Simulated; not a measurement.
# Li on Ti(0001): change of the work function

Aim: the work function of Ti(0001) at several coverages of Li (fcc site), and the dipole that each adsorbate carries.

Calculated with an electronic-structure code; plane-wave DFT, PBE, built-in PAW.

This is a report of a sequence of runs, with most program output left out.

### Step 1. The starting structure

The cell holds 4 atoms: 4 Ti. Cell: a = 2.950 Å, b = 2.950 Å, c = 25.027 Å, α = 90.0°, β = 90.0°, γ = 60.0°. Vacuum lies along c.

Coordinates:

```cif
data_structure
_symmetry_space_group_name_H-M 'P 1'
_symmetry_Int_Tables_number 1
_cell_length_a 2.9500
_cell_length_b 2.9500
_cell_length_c 25.0269
_cell_angle_alpha 90.000
_cell_angle_beta 90.000
_cell_angle_gamma 60.000
_cell_volume 188.62
loop_
_atom_site_label
_atom_site_type_symbol
_atom_site_fract_x
_atom_site_fract_y
_atom_site_fract_z
_atom_site_occupancy
Ti1 Ti 0.66667 0.66667 0.35961 1
Ti2 Ti 0.00000 0.00000 0.45320 1
Ti3 Ti 0.66667 0.66667 0.54680 1
Ti4 Ti 0.00000 0.00000 0.64039 1
```

### Step 2. The clean slab

The bare slab comes first, as the zero from which every change is counted. The two lowest layers are held at bulk places and the upper ones relax. The dipole correction removes the false field that a one-sided slab makes across the periodic vacuum, so each face gets a flat vacuum level of its own.

Contents of input.yaml:

```yaml
crystal:
  lattice:
    - [2.95, 0.0, 0.0]
    - [1.475, 2.5547749412, 0.0]
    - [0.0, 0.0, 25.0269]
  atoms:
    - { symbol: Ti, position: [0.6666666667, 0.6666666667, 0.3596130564] }
    - { symbol: Ti, position: [0.0, 0.0, 0.4532043521] }
    - { symbol: Ti, position: [0.6666666667, 0.6666666667, 0.5467956479] }
    - { symbol: Ti, position: [0.0, 0.0, 0.6403869436] }
kpoints:
  mp_grid: { grid: [12, 12, 1] }
hamiltonian:
  xc: pbe
scf:
  occupations: { method: fermi_dirac, width: 0.1 }
  convergence: { dr2_threshold: 1.0e-08 }
efield:
  axis: 3
  dipole_correction: true
  ramp_position: 0.97
  ramp_width: 0.06
relax:
  f_tol: 0.02
  max_steps: 60
  constraints: [{ sites: [0, 1] }]
output:
  write_potential: true
  write_density: true
  volumetric_format: npy
```

Started as:

```console
dft run input.yaml --threads 4 --pin off --max-ram 16384MiB --backend cpu --events-out ev --progress --plain --runs-dir out
```

Elapsed: 10 s, on 4 threads of Arm Neoverse V1, shared host; peak memory 0.51 GiB; 38 s of CPU time.

The steps of the relaxation:

```tsv
step	energy less that of the first step (eV)	largest force component (eV/Å)
1	0.0000	0.6136
2	-0.0393	0.4318
3	-0.0561	0.0119
```

The run keeps the 6 symmetry operations that it works with, so distortions that break them were not tested.

The atoms that moved most (Å):

```tsv
atom	dx	dy	dz	length
Ti4	0.000	0.000	-0.106	0.106
Ti3	0.000	0.000	0.068	0.068
```

Numbers from this step:

```yaml
energy_at_zero_smearing: -9996.7499 eV
work_function_upper_face: 4.373 eV
work_function_lower_face: 4.423 eV
dipole_along_the_normal: 0.002104 e·Å
step_between_the_vacuum_levels: -0.05051 eV
```

Running mean over 2.342 Å of the planar mean; the ramp of the sawtooth is left out. Table of electron's electrostatic potential energy less the Fermi level by z:

```tsv
z (Å)	electron's electrostatic potential energy less the Fermi level (eV)
3.5	4.42
4.0	4.42
4.5	4.42
5.0	4.40
5.5	4.36
6.0	4.24
6.5	3.89
7.0	2.89
7.5	0.393
8.0	-3.13
8.5	-5.88
9.0	-6.74
9.5	-6.71
10.0	-6.59
10.5	-6.56
11.0	-6.58
11.5	-6.56
12.0	-6.38
12.5	-6.24
13.0	-6.32
13.5	-6.57
14.0	-6.94
14.5	-7.53
15.0	-7.68
15.5	-7.32
16.0	-6.81
16.5	-5.57
17.0	-2.61
17.5	0.849
18.0	3.07
18.5	3.92
19.0	4.22
19.5	4.32
20.0	4.36
20.5	4.37
21.0	4.37
21.5	4.37
```

The relaxation took 3 steps and lowered the energy by 0.056 eV; the largest force on the free atoms ends at 0.012 eV/Å.

The work function of the upper face is 4.37 eV.

### Step 3. The covered slab, k-mesh 4×4×1, coverage 0.111 ML

System of this step: Li/Ti(0001). The cell holds 37 atoms: 36 Ti and 1 Li. Its edges and angles: a = 8.850 Å, b = 8.850 Å, c = 27.350 Å, α = 90.0°, β = 90.0°, γ = 60.0°. Vacuum lies along c.

The clean slab as it ended is repeated in the plane and the adsorbate is set on one face; the cell's size fixes the coverage, and the k-mesh shrinks with it to keep the sampling density about even. Adsorbate and upper layers relax, since the dipole depends on the height.

Contents of input.yaml:

```yaml
crystal:
  lattice:
    - [8.8500000001, 0.0, 0.0]
    - [4.425, 7.6643248235, 0.0]
    - [0.0, 0.0, 27.3500017231]
  atoms:
    - { symbol: Ti, position: [0.2222222222, 0.2222222222, 0.3290676209] }
    - { symbol: Ti, position: [0.0, 0.0, 0.4147092974] }
    - { symbol: Ti, position: [0.2222222222, 0.2222222222, 0.502837402] }
    - { symbol: Ti, position: [0.0, 0.0, 0.5821308108] }
    - { symbol: Ti, position: [0.2222222222, 0.5555555556, 0.3290676209] }
    - { symbol: Ti, position: [0.0, 0.3333333333, 0.4147092974] }
    - { symbol: Ti, position: [0.2222222222, 0.5555555556, 0.502837402] }
    - { symbol: Ti, position: [0.0, 0.3333333333, 0.5821308108] }
[... 25 atom lines left out ...]
    - { symbol: Ti, position: [0.6666666667, 0.6666666667, 0.4147092974] }
    - { symbol: Ti, position: [0.8888888889, 0.8888888889, 0.502837402] }
    - { symbol: Ti, position: [0.6666666667, 0.6666666667, 0.5821308108] }
    - { symbol: Li, position: [0.1111111111, 0.1111111111, 0.6709323791] }
kpoints:
  mp_grid: { grid: [4, 4, 1] }
hamiltonian:
  xc: pbe
scf:
  occupations: { method: fermi_dirac, width: 0.1 }
  convergence: { dr2_threshold: 1.0e-08 }
efield:
  axis: 3
  dipole_correction: true
  ramp_position: 0.97
  ramp_width: 0.06
relax:
  f_tol: 0.02
  max_steps: 60
  constraints:
    - { sites: [0, 1, 4, 5, 8, 9, 12, 13, 16, 17, 20, 21, 24, 25, 28, 29, 32, 33] }
output:
  write_potential: true
  write_density: true
  volumetric_format: npy
```

Elapsed: 7.4 min, on 4 threads; peak memory 7.9 GiB; 21 min of CPU time.

Relaxation path:

```tsv
step	energy less that of the first step (eV)	largest force component (eV/Å)
1	0.0000	0.1782
2	-0.0325	0.1290
3	-0.0439	0.0187
```

Forces are held to the 6 operations that the run works with; a distortion that breaks them can't arise in this run.

The atoms that moved most (Å):

```tsv
atom	dx	dy	dz	length
Ti8	0.000	-0.026	-0.049	0.056
Ti16	-0.023	0.013	-0.049	0.056
Ti4	0.023	0.013	-0.049	0.056
Ti11	0.000	-0.019	-0.044	0.048
Ti27	-0.017	0.010	-0.044	0.048
Ti3	0.017	0.010	-0.044	0.048
Ti20	-0.029	-0.017	0.029	0.044
Ti32	0.029	-0.017	0.029	0.044
```

The relaxed structure:

```xyz
37
Lattice="8.8500 0.0000 0.0000 4.4250 7.6643 0.0000 0.0000 0.0000 27.3500" Properties=species:S:1:pos:R:3
Ti    2.9500    1.7032    9.0000
Ti    0.0000    0.0000   11.3423
Ti    2.9667    1.7128   13.7089
Ti    0.0228    0.0131   15.8721
Ti    4.4250    4.2580    9.0000
Ti    1.4750    2.5548   11.3423
Ti    4.4235    4.2588   13.7767
Ti    1.4750    2.5285   15.8721
Ti    5.9000    6.8127    9.0000
Ti    2.9500    5.1095   11.3423
Ti    5.9000    6.7935   13.7089
Ti    2.9423    5.1140   15.9495
Ti    5.9000    1.7032    9.0000
Ti    2.9500    0.0000   11.3423
Ti    5.9000    1.7014   13.7767
Ti    2.9272    0.0131   15.8721
Ti    7.3750    4.2580    9.0000
Ti    4.4250    2.5548   11.3423
Ti    7.3765    4.2588   13.7767
Ti    4.3961    2.5381   15.9505
Ti    8.8500    6.8127    9.0000
Ti    5.9000    5.1095   11.3423
Ti    8.8682    6.8022   13.7382
Ti    5.9000    5.1429   15.9505
Ti    8.8500    1.7032    9.0000
Ti    5.9000    0.0000   11.3423
Ti    8.8333    1.7128   13.7089
Ti    5.9000   -0.0089   15.9495
Ti   10.3250    4.2580    9.0000
Ti    7.3750    2.5548   11.3423
Ti   10.3250    4.2790   13.7382
Ti    7.4039    2.5381   15.9505
Ti   11.8000    6.8127    9.0000
Ti    8.8500    5.1095   11.3423
Ti   11.7818    6.8022   13.7382
Ti    8.8577    5.1140   15.9495
Li    1.4750    0.8516   18.3768
```

This step gave:

| Property | Result |
| --- | --- |
| energy at zero smearing | -90176.0425 eV |
| work function, upper face | 3.381 eV |
| work function, lower face | 4.420 eV |
| dipole along the normal | 0.3895 e·Å |
| step between the vacuum levels | -1.039 eV |

Running mean over 2.342 Å of the planar mean; the ramp of the sawtooth is left out. Table of electron's electrostatic potential energy less the Fermi level by z:

```tsv
z (Å)	electron's electrostatic potential energy less the Fermi level (eV)
3.5	4.42
4.0	4.42
4.5	4.41
5.0	4.40
5.5	4.36
6.0	4.24
6.5	3.88
7.0	2.90
7.5	0.383
8.0	-3.13
8.5	-5.87
9.0	-6.74
9.5	-6.71
10.0	-6.59
10.5	-6.56
11.0	-6.58
11.5	-6.57
12.0	-6.42
12.5	-6.31
13.0	-6.38
13.5	-6.59
14.0	-6.92
14.5	-7.46
15.0	-7.58
15.5	-7.24
16.0	-6.75
16.5	-5.54
17.0	-2.73
17.5	0.446
18.0	2.40
18.5	3.00
19.0	3.13
19.5	3.21
20.0	3.32
20.5	3.36
21.0	3.37
21.5	3.38
22.0	3.38
22.5	3.38
23.0	3.38
23.5	3.38
24.0	3.38
```

The relaxation took 3 steps and lowered the energy by 0.044 eV; the largest force on the free atoms ends at 0.019 eV/Å.

The covered face has 3.38 eV, -0.99 eV against the clean one; the bare back face has moved by -0.00 eV, a measure of how thin the slab is.

### Step 4. Adsorbate added, k-mesh 6×6×1, coverage 0.25 ML

System of this step: Li/Ti(0001). The cell holds 17 atoms: 16 Ti and 1 Li. Cell: a = 5.900 Å, b = 5.900 Å, c = 27.350 Å, α = 90.0°, β = 90.0°, γ = 60.0°. Vacuum lies along c.

Another coverage, to see how the dipoles act on each other as their distance changes.

Contents of input.yaml:

```yaml
crystal:
  lattice:
    - [5.9, 0.0, 0.0]
    - [2.95, 5.1095498824, 0.0]
    - [0.0, 0.0, 27.3500017231]
  atoms:
    - { symbol: Ti, position: [0.3333333333, 0.3333333333, 0.3290676209] }
    - { symbol: Ti, position: [0.0, 0.0, 0.4147092974] }
    - { symbol: Ti, position: [0.3333333333, 0.3333333333, 0.502837402] }
    - { symbol: Ti, position: [0.0, 0.0, 0.5821308108] }
    - { symbol: Ti, position: [0.3333333333, 0.8333333333, 0.3290676209] }
    - { symbol: Ti, position: [0.0, 0.5, 0.4147092974] }
    - { symbol: Ti, position: [0.3333333333, 0.8333333333, 0.502837402] }
    - { symbol: Ti, position: [0.0, 0.5, 0.5821308108] }
    - { symbol: Ti, position: [0.8333333333, 0.3333333333, 0.3290676209] }
    - { symbol: Ti, position: [0.5, 0.0, 0.4147092974] }
    - { symbol: Ti, position: [0.8333333333, 0.3333333333, 0.502837402] }
    - { symbol: Ti, position: [0.5, 0.0, 0.5821308108] }
    - { symbol: Ti, position: [0.8333333333, 0.8333333333, 0.3290676209] }
    - { symbol: Ti, position: [0.5, 0.5, 0.4147092974] }
    - { symbol: Ti, position: [0.8333333333, 0.8333333333, 0.502837402] }
    - { symbol: Ti, position: [0.5, 0.5, 0.5821308108] }
    - { symbol: Li, position: [0.1666666667, 0.1666666667, 0.6709323791] }
kpoints:
  mp_grid: { grid: [6, 6, 1] }
hamiltonian:
  xc: pbe
scf:
  occupations: { method: fermi_dirac, width: 0.1 }
  convergence: { dr2_threshold: 1.0e-08 }
efield:
  axis: 3
  dipole_correction: true
  ramp_position: 0.97
  ramp_width: 0.06
relax:
  f_tol: 0.02
  max_steps: 60
  constraints: [{ sites: [0, 1, 4, 5, 8, 9, 12, 13] }]
output:
  dos: { projected: true, e_range: [-8, 4] }
  write_potential: true
  write_density: true
  volumetric_format: npy
  elf: true
```

Elapsed: 72 s, on 4 threads; peak memory 2.3 GiB; 4.5 min of CPU time.

Step by step:

```tsv
step	energy less that of the first step (eV)	largest force component (eV/Å)
1	0.0000	0.4393
2	-0.0232	0.1796
3	-0.0289	0.0045
```

Forces are held to the 6 operations that the run works with; a distortion that breaks them can't arise in this run.

The atoms that moved most (Å):

```tsv
atom	dx	dy	dz	length
Ti16	0.000	0.000	0.088	0.088
Ti15	0.000	0.000	-0.037	0.037
Li17	0.000	0.000	0.033	0.033
Ti7	0.000	-0.021	-0.010	0.023
Ti11	-0.018	0.011	-0.010	0.023
Ti3	0.018	0.011	-0.010	0.023
Ti4	0.012	0.007	-0.007	0.015
Ti8	0.000	-0.014	-0.007	0.015
```

The relaxed structure:

```cif
data_structure
_symmetry_space_group_name_H-M 'P 1'
_symmetry_Int_Tables_number 1
_cell_length_a 5.9000
_cell_length_b 5.9000
_cell_length_c 27.3500
_cell_angle_alpha 90.000
_cell_angle_beta 90.000
_cell_angle_gamma 60.000
_cell_volume 824.50
loop_
_atom_site_label
_atom_site_type_symbol
_atom_site_fract_x
_atom_site_fract_y
_atom_site_fract_z
_atom_site_occupancy
Ti1 Ti 0.33333 0.33333 0.32907 1
Ti2 Ti 0.00000 0.00000 0.41471 1
Ti3 Ti 0.33540 0.33540 0.50247 1
Ti4 Ti 0.00133 0.00133 0.58187 1
Ti5 Ti 0.33333 0.83333 0.32907 1
Ti6 Ti 0.00000 0.50000 0.41471 1
Ti7 Ti 0.33540 0.82920 0.50247 1
Ti8 Ti 0.00133 0.49734 0.58187 1
Ti9 Ti 0.83333 0.33333 0.32907 1
Ti10 Ti 0.50000 0.00000 0.41471 1
Ti11 Ti 0.82920 0.33540 0.50247 1
Ti12 Ti 0.49734 0.00133 0.58187 1
Ti13 Ti 0.83333 0.83333 0.32907 1
Ti14 Ti 0.50000 0.50000 0.41471 1
Ti15 Ti 0.83333 0.83333 0.50148 1
Ti16 Ti 0.50000 0.50000 0.58534 1
Li17 Li 0.16667 0.16667 0.67213 1
```

This step gave:

- energy at zero smearing: -40192.2135 eV
- work function, upper face: 2.531 eV
- work function, lower face: 4.414 eV
- dipole along the normal: 0.3137 e·Å
- step between the vacuum levels: -1.883 eV

The density of states has structure finer than the step of the table below, so its rows give means over 0.2 eV, whole bins alone (the curve runs from -8 to 0.69 eV). Peaks (eV: height): -1.26: 51.4, -0.81: 59.9, -0.75: 59.6, -0.63: 50.9, -0.15: 37.8, -0.06: 58.2, 0.39: 44.6.

The density of states by energy, zero at the Fermi level; means over each step:

energy (eV), density of states (states/eV a cell) and a bar:
```
     -6.0        0.0 
     -5.8        0.1 
     -5.6        1.1 #
     -5.4        1.1 #
     -5.2        1.2 #
     -5.0        1.1 #
     -4.8        1.6 #
     -4.6        2.6 ##
     -4.4        3.1 ##
     -4.2        2.3 ##
     -4.0        2.4 ##
     -3.8        2.9 ##
     -3.6        4.5 ###
     -3.4        4.5 ###
     -3.2        2.5 ##
     -3.0        7.0 #####
     -2.8        9.4 #######
     -2.6        5.5 ####
     -2.4       17.5 ############
     -2.2       13.3 #########
     -2.0       18.0 #############
     -1.8       19.9 ##############
     -1.6       18.9 #############
     -1.4       14.2 ##########
     -1.2       24.3 #################
     -1.0       25.2 ##################
     -0.8       42.7 ##############################
     -0.6       20.1 ##############
     -0.4       18.0 #############
     -0.2       26.7 ###################
      0.0       33.5 ########################
      0.2       28.8 ####################
      0.4       36.3 #########################
```

Projected DOS per atom over height of the atomic layer and energy from the Fermi level. Layers: Ti4 Ti4 Ti4 Ti4 Li from below.

Values in states/eV, 22 rows by 5 columns, each cell a mean:
```
2.51 1.60 1.64 2.27 0.13
2.62 1.43 1.19 1.94 0.14
1.86 0.93 0.81 1.45 0.13
1.79 1.97 1.61 1.79 0.73
1.33 1.07 1.39 1.81 0.39
0.94 1.14 1.11 0.88 0.03
1.06 1.31 1.38 1.13 0.05
0.66 1.07 1.22 0.80 0.06
0.38 0.51 0.57 0.41 0.06
0.32 0.32 0.33 0.33 0.04
0.27 0.25 0.27 0.28 0.04
0.16 0.21 0.21 0.17 0.01
0.15 0.18 0.17 0.16 0.01
0.12 0.17 0.17 0.13 0.01
0.03 0.10 0.11 0.04 0.00
0.03 0.10 0.10 0.04 0.00
0.01 0.02 0.02 0.01 0.00
0.00 0.00 0.00 0.00 0.00
0.00 0.00 0.00 0.00 0.00
0.00 0.00 0.00 0.00 0.00
0.00 0.00 0.00 0.00 0.00
0.00 0.00 0.00 0.00 0.00
```
Columns: height of the atomic layer (Å) from 9 to 18.4 (not evenly spaced); rows upwards: energy from the Fermi level (eV) from -7.96 to 0.645.

Electrostatic potential energy in the ca plane at fractional y = 0.000, with atoms of Ti within 0.2 Å of it. With pseudopotentials it is smooth inside the atoms' cores, unlike the true potential.

Values in eV, 9 rows by 16 columns, each cell a mean:
```
  2 -15 -29  -1   2   0 -27 -18   4   6   6   5   6   6   6   6
 -4   0  -5   1  -8   0  -3  -1   6   6   6   6   6   6   6   6
 -5   2  -1   2 -10  -1   0   1   6   6   6   6   6   6   6   6
  2 -12 -26  -1   1   1 -23 -15   5   6   6   6   6   6   6   6
  3 -19 -33  -3   4   0 -32 -23   3   5   5   5   5   6   6   6
  0  -7 -18   1  -1   0 -16 -10   3   2   4   5   5   6   6   6
 -6   2   1   2 -11  -1   1   3   3   0   3   5   5   5   6   6
 -1  -4 -12   1  -3   0 -11  -6   3   1   3   5   5   6   6   6
  3 -18 -32  -2   4   0 -31 -22   3   4   5   5   5   6   6   6
```
Columns run along c (16.0 Å, from fractional 0.34 to 0.92 of the cell; values clipped at the 3rd and 97th percentile), rows up along a (5.9 Å). Atoms in or near the plane, at fractional coordinates: Ti at (0.41, 0.00), Ti at (0.58, 0.00), Ti at (0.41, 0.50), Ti at (0.58, 0.50).

ELF in the ca plane at fractional y = 0.000, with atoms of Ti within 0.2 Å of it. It is the smooth field of the valence electrons, not physical close to the nuclei.

Ten even steps from '0' (0.00) to '9' (0.76), each cell a mean:
```
78526647426778843746721234432100000000000000
34423674234323432466311333321100000000000000
22332222342122233222123443221000000000000000
21355334542232135533355543211000000000000000
21353222442122134322235543211000000000000000
23422442233222332244212333221100000000000000
56425777325556642677611233322100000000000000
88537317527899944713821245432110000000000000
78526647426778843745721455432210000000000000
34423674234323442476414652111110000000000000
22332222342121233222247720000100000000000000
21355324552132136532479610000000000000000000
21353222442122134322368610000000000000000000
23422442233212332344225731001110000000000000
56425777325556742677612554322110000000000000
88537317527899944713821355443210000000000000
```
Columns run along c (16.0 Å, from fractional 0.34 to 0.92 of the cell), rows up along a (5.9 Å). Atoms in or near the plane, at fractional coordinates: Ti at (0.41, 0.00), Ti at (0.58, 0.00), Ti at (0.41, 0.50), Ti at (0.58, 0.50).

Valence density in the ca plane at fractional y = 0.000, with atoms of Ti within 0.2 Å of it. It is the smooth field of the valence electrons, not physical close to the nuclei.

Ten steps, logarithmic in the rise over the least value, from '0' (0.00 × 1e0 e/Å³) to '9' (9.60 × 1e0 e/Å³), each cell a mean:
```
22236998522222224899731000000000000000000000
22224675322222223576421000000000000000000000
32222332222233222233211000000000000000000000
42222222222344322222111000000000000000000000
32222222222343222222111000000000000000000000
22223554222232222455311000000000000000000000
22235887422222223788621000000000000000000000
22237998522222225899731000000000000000000000
22236998522222224899731100000000000000000000
22224675322222223577421100000000000000000000
32222332222233222333211100000000000000000000
42222222222343222222211110000000000000000000
32222222222333222222211100000000000000000000
22223554222222222455321100000000000000000000
22235887422222224788621100000000000000000000
22237998522222225899731000000000000000000000
```
Columns run along c (16.0 Å, from fractional 0.34 to 0.92 of the cell), rows up along a (5.9 Å). Atoms in or near the plane, at fractional coordinates: Ti at (0.41, 0.00), Ti at (0.58, 0.00), Ti at (0.41, 0.50), Ti at (0.58, 0.50).

The relaxation took 3 steps and lowered the energy by 0.029 eV; the largest force on the free atoms ends at 0.0045 eV/Å.

By hand: a sheet of dipoles makes a step −p/(ε₀A) in the electron's potential. With e/ε₀ = 180.95 V·Å, p = 0.3137 e·Å and A = 30.15 Å², that is −180.95 × (0.3137) / 30.15 = -1.883 eV, and the two vacuum levels of the run differ by -1.883 eV.

The covered face has 2.53 eV, -1.84 eV against the clean one; the bare back face has moved by -0.01 eV, a measure of how thin the slab is.

(Continued in part 2 of 2.)

[Logs are printed without paths, hosts, clocks, repeated set-up lines and the standing remarks that a program may print on its own settings, such as how far it seeks lower states.]

[Hosts, paths, dates, database ids (printed as entryN), source tags and the programs' standing remarks are cut or masked in the printed files.]

[Maps of the electrostatic potential energy from the program leave out the sawtooth potential of an applied field or a dipole correction, so their vacuum need not be flat; planar profiles and work functions include it.]

[The density of states shown here was stored with 400 of the rows of the run's finer table, so its peaks can read low, often by over a quarter, or be missed, and its means over a window can be off by a tenth or more.]
